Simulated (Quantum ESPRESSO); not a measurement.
# InGaP2 (invented, CuAu-ordered zincblende type): band edges, effective masses and transport, part 4 of 8

Aim: where do the bands of InGaP2 (invented, CuAu-ordered zincblende type) have their extrema, how heavy are electrons and holes, and what Seebeck coefficient follows?

Quantum ESPRESSO 7.5; DFT PBE, scalar-relativistic, plane waves, GBRV ultrasoft pseudopotentials.

So far, gap on the ground-state mesh (eV): step 2 (a first look on a coarse mesh) 1.20; step 3 (relaxing the structure) 0.801. The relaxed cell has a = 4.032, c = 5.742 Å (conventional setting).

## Step 5: Band mesh and path

A mesh of 14×14×10 points at fixed density shows where the extrema lie and feeds the interpolation.

nscf.in

```
 &control
  verbosity = 'high'
    calculation='nscf',
    prefix='x',
    outdir='./tmp',
    pseudo_dir='./pseudo',
 /
 &system
  nbnd = 31
    ibrav=0,
    nat=4,
    ntyp=3,
    ecutwfc=45.0,
    ecutrho=270.0,
    occupations='fixed',
 /
 &electrons
  diago_full_acc = .true.
  diago_thr_init = 1.0d-9
    conv_thr=1.0d-12,
    mixing_beta=0.7,
    electron_maxstep=100,
 /
ATOMIC_SPECIES
 Ga     69.7230  Ga.upf
 In    114.8180  In.upf
 P      30.9738  P.upf
CELL_PARAMETERS angstrom
     4.032183604    0.000000000    0.000000000
     0.000000000    4.032183604    0.000000000
     0.000000000    0.000000000    5.741520755
ATOMIC_POSITIONS crystal
 Ga     0.000000000   0.000000000   0.000000000
 In     0.500000000   0.500000000   0.500000000
 P      0.000000000   0.500000000   0.229195085
 P      0.500000000   0.000000000   0.770804915
K_POINTS automatic
 14 14 10 0 0 0
```

Run with:

```console
> OMP_NUM_THREADS=1 mpirun -n 4 pw.x -nk 4 -in nscf.in > nscf.out
```

Output:

```text
[banner, memory and clock lines left out]
Program PWSCF v.7.5

     Atomic positions and unit cell read from directory:
     ./tmp/x.save/

     Message from routine setup:
     using ibrav=0 with symmetry is DISCOURAGED, use correct ibrav instead

     G-vector sticks info

     bravais-lattice index     =            0
     lattice parameter (alat)  =       7.6197  a.u.
     unit-cell volume          =     629.9472 (a.u.)^3
     number of atoms/cell      =            4
     number of atomic types    =            3
     number of electrons       =        42.00
     number of Kohn-Sham states=           31
     kinetic-energy cutoff     =      45.0000  Ry
     charge density cutoff     =     270.0000  Ry
     Exchange-correlation=  SLA  PW   PBX  PBC
                           (   1   4   3   4   0   0   0)

     celldm(1)=   7.619723  celldm(2)=   0.000000  celldm(3)=   0.000000
     celldm(4)=   0.000000  celldm(5)=   0.000000  celldm(6)=   0.000000

     crystal axes: (cart. coord. in units of alat)
               a(1) = (   1.000000   0.000000   0.000000 )
               a(2) = (   0.000000   1.000000   0.000000 )
               a(3) = (   0.000000   0.000000   1.423923 )

     reciprocal axes: (cart. coord. in units 2 pi/alat)
               b(1) = (  1.000000  0.000000  0.000000 )
               b(2) = (  0.000000  1.000000  0.000000 )
               b(3) = (  0.000000  0.000000  0.702285 )

     PseudoPot. # 1 for Ga read from file:
     ./pseudo/Ga.upf
     Pseudo is Ultrasoft + core correction, Zval = 19.0
     Using radial grid of  871 points,  6 beta functions with:
                l(1) =   0
                l(2) =   0
                l(3) =   1
                l(4) =   1
                l(5) =   2
                l(6) =   2
     Q(r) pseudized with  8 coefficients,  rinner =    1.250   1.250   1.250
                                                       1.250   1.250

     PseudoPot. # 2 for In read from file:
     ./pseudo/In.upf
     Pseudo is Ultrasoft + core correction, Zval = 13.0
     Using radial grid of  889 points,  6 beta functions with:
                l(1) =   0
                l(2) =   0
                l(3) =   1
                l(4) =   1
                l(5) =   2
                l(6) =   2
     Q(r) pseudized with  6 coefficients,  rinner =    1.400   1.400   1.400
                                                       1.400   1.400

     PseudoPot. # 3 for P  read from file:
     ./pseudo/P.upf
     Pseudo is Ultrasoft + core correction, Zval =  5.0
     Using radial grid of  903 points,  6 beta functions with:
                l(1) =   0
                l(2) =   0
                l(3) =   1
                l(4) =   1
                l(5) =   2
                l(6) =   2
     Q(r) pseudized with  8 coefficients,  rinner =    1.300   1.300   1.300
                                                       1.300   1.300

     atomic species   valence    mass     pseudopotential
     Ga               19.00    69.72300     Ga( 1.00)
     In               13.00   114.81800     In( 1.00)
     P                 5.00    30.97380     P ( 1.00)

      8 Sym. Ops. (no inversion) found

   Cartesian axes

     site n.     atom                  positions (alat units)
         1        Ga     tau(   1) = (   0.0000000   0.0000000   0.0000000  )
         2        In     tau(   2) = (   0.5000000   0.5000000   0.7119617  )
         3        P      tau(   3) = (   0.0000000   0.5000000   0.3263563  )
         4        P      tau(   4) = (   0.5000000   0.0000000   1.0975672  )

   Crystallographic axes

     site n.     atom                  positions (cryst. coord.)
         1        Ga     tau(   1) = (  0.0000000  0.0000000  0.0000000  )
         2        In     tau(   2) = (  0.5000000  0.5000000  0.5000000  )
         3        P      tau(   3) = (  0.0000000  0.5000000  0.2291951  )
         4        P      tau(   4) = (  0.5000000  0.0000000  0.7708049  )

     number of k points=   216
                       cart. coord. in units 2pi/alat
        k(    1) = (   0.0000000   0.0000000   0.0000000), wk =   0.0010204
        k(    2) = (   0.0000000   0.0000000   0.0702285), wk =   0.0020408
        k(    3) = (   0.0000000   0.0000000   0.1404570), wk =   0.0020408
        k(    4) = (   0.0000000   0.0000000   0.2106855), wk =   0.0020408
        k(    5) = (   0.0000000   0.0000000   0.2809140), wk =   0.0020408
        k(    6) = (   0.0000000   0.0000000  -0.3511425), wk =   0.0010204
        [...]

                       cryst. coord.
        k(    1) = (   0.0000000   0.0000000   0.0000000), wk =   0.0010204
        k(    2) = (   0.0000000   0.0000000   0.1000000), wk =   0.0020408
        k(    3) = (   0.0000000   0.0000000   0.2000000), wk =   0.0020408
        k(    4) = (   0.0000000   0.0000000   0.3000000), wk =   0.0020408
        k(    5) = (   0.0000000   0.0000000   0.4000000), wk =   0.0020408
        k(    6) = (   0.0000000   0.0000000  -0.5000000), wk =   0.0010204
        [...]

     Dense  grid:    47117 G-vectors     FFT dimensions: (  40,  40,  60)

     Smooth grid:    25699 G-vectors     FFT dimensions: (  36,  36,  48)

     Dynamical RAM for                 wfc:       1.52 MB

     Dynamical RAM for     wfc (w. buffer):       1.52 MB

     Dynamical RAM for           str. fact:       2.16 MB

     Dynamical RAM for           local pot:       0.00 MB

     Dynamical RAM for          nlocal pot:       3.53 MB

     Dynamical RAM for                qrad:       3.96 MB

     Dynamical RAM for          rho,v,vnew:       4.35 MB

     Dynamical RAM for           G-vectors:       2.89 MB

     Dynamical RAM for          h,s,v(r/c):       0.18 MB

     Dynamical RAM for          <psi|beta>:       0.03 MB

     Dynamical RAM for                 psi:       3.04 MB

     Dynamical RAM for                hpsi:       3.04 MB

     Dynamical RAM for                spsi:       3.04 MB

     Dynamical RAM for      wfcinit/wfcrot:       3.06 MB

     Dynamical RAM for           addusdens:      34.33 MB

     The potential is recalculated from file :
     ./tmp/x.save/charge-density

     Starting wfcs are   29 randomized atomic wfcs +    2 random wfcs

     Band Structure Calculation
     Davidson diagonalization with overlap

     Computing kpt #:     1  of    54 on this pool

     Computing kpt #:     2  of    54 on this pool

     Computing kpt #:     3  of    54 on this pool

     Computing kpt #:     4  of    54 on this pool

     Computing kpt #:     5  of    54 on this pool

     Computing kpt #:     6  of    54 on this pool

     Computing kpt #:     7  of    54 on this pool

     Computing kpt #:     8  of    54 on this pool

     Computing kpt #:     9  of    54 on this pool

     Computing kpt #:    10  of    54 on this pool

     Computing kpt #:    11  of    54 on this pool

     Computing kpt #:    12  of    54 on this pool

     Computing kpt #:    13  of    54 on this pool

     Computing kpt #:    14  of    54 on this pool

     Computing kpt #:    15  of    54 on this pool

     Computing kpt #:    16  of    54 on this pool

[...]
Computing kpt #:    47  of    54 on this pool

     Computing kpt #:    48  of    54 on this pool

     Computing kpt #:    49  of    54 on this pool

     Computing kpt #:    50  of    54 on this pool

     Computing kpt #:    51  of    54 on this pool

     Computing kpt #:    52  of    54 on this pool

     Computing kpt #:    53  of    54 on this pool

     Computing kpt #:    54  of    54 on this pool

     ethr =  1.00E-09,  avg # of iterations = 42.9

     End of band structure calculation

          k = 0.0000 0.0000 0.0000 (  3243 PWs)   bands (ev):

   -87.1083 -87.0907 -87.0907  -7.5767  -7.4989  -7.4989  -7.4594  -7.4216
    -7.2379  -7.0892  -7.0892  -7.0210  -6.9945  -4.8215  -2.2783   0.8503
     4.5284   4.5284   6.8529   7.0243   7.0243   7.8254   8.8196   9.0976
    10.9934  10.9934  11.0240  15.3710  16.1838  16.4705  16.7065

          k = 0.0000 0.0000 0.0702 (  3227 PWs)   bands (ev):

   -87.1082 -87.0906 -87.0906  -7.5759  -7.4987  -7.4987  -7.4593  -7.4216
    -7.2402  -7.0895  -7.0895  -7.0206  -6.9944  -4.7835  -2.4023   1.0174
     4.5650   4.5650   6.4267   6.9232   6.9232   8.2107   8.7858   9.2446
    10.9148  11.1361  11.1361  15.4722  15.9190  16.4101  16.4101

          k = 0.0000 0.0000 0.1405 (  3199 PWs)   bands (ev):

   -87.1081 -87.0904 -87.0904  -7.5738  -7.4980  -7.4980  -7.4590  -7.4215
    -7.2462  -7.0905  -7.0905  -7.0193  -6.9944  -4.6713  -2.7088   1.4527
     4.6721   4.6721   5.7126   6.6629   6.6629   8.7489   8.8010   9.5921
    10.6561  11.5224  11.5224  14.9848  15.7586  15.7586  15.9978

          k = 0.0000 0.0000 0.2107 (  3195 PWs)   bands (ev):

   -87.1080 -87.0904 -87.0904  -7.5712  -7.4971  -7.4971  -7.4586  -7.4214
    -7.2537  -7.0919  -7.0919  -7.0180  -6.9944  -4.4907  -3.0876   2.0463
     4.8401   4.8401   4.9580   6.3297   6.3297   8.8495   9.1794  10.0413
    10.4040  12.0707  12.0707  14.2485  15.0055  15.0055  15.5980

     [... levels at further points cut ...]
          k =-0.5000-0.5000-0.3511 (  3232 PWs)   bands (ev):

   -87.1081 -87.0908 -87.0908  -7.5553  -7.5553  -7.4698  -7.4424  -7.4387
    -7.1900  -7.1900  -7.0512  -7.0363  -6.9747  -2.1984  -2.1984   0.4569
     1.6374   3.8054   3.9076   3.9610   3.9610  11.3615  11.4639  11.4639
    11.4686  12.5999  12.5999  13.0809  13.1594  17.1268  18.0745

     highest occupied, lowest unoccupied level (ev):     7.0243    7.8254

     XML data file, pseudopotentials, collected wavefunctions
```

It took 99 s on 4 MPI ranks of Arm Neoverse V1, shared host; peak memory 0.09 GiB.

This step gave:

```yaml
gap_on_the_band_mesh: 0.8012 eV
```

[end of part 4 of 8]

[Launcher and loader lines and one remark on files are left out of these logs.]

[Logs are printed without paths, hosts, clocks, repeated set-up lines and the standing remarks that a program may print on its own settings, such as how far it seeks lower states.]

[Hosts, paths, dates, database ids (printed as entryN), source tags and the programs' standing remarks are cut or masked in the printed files.]
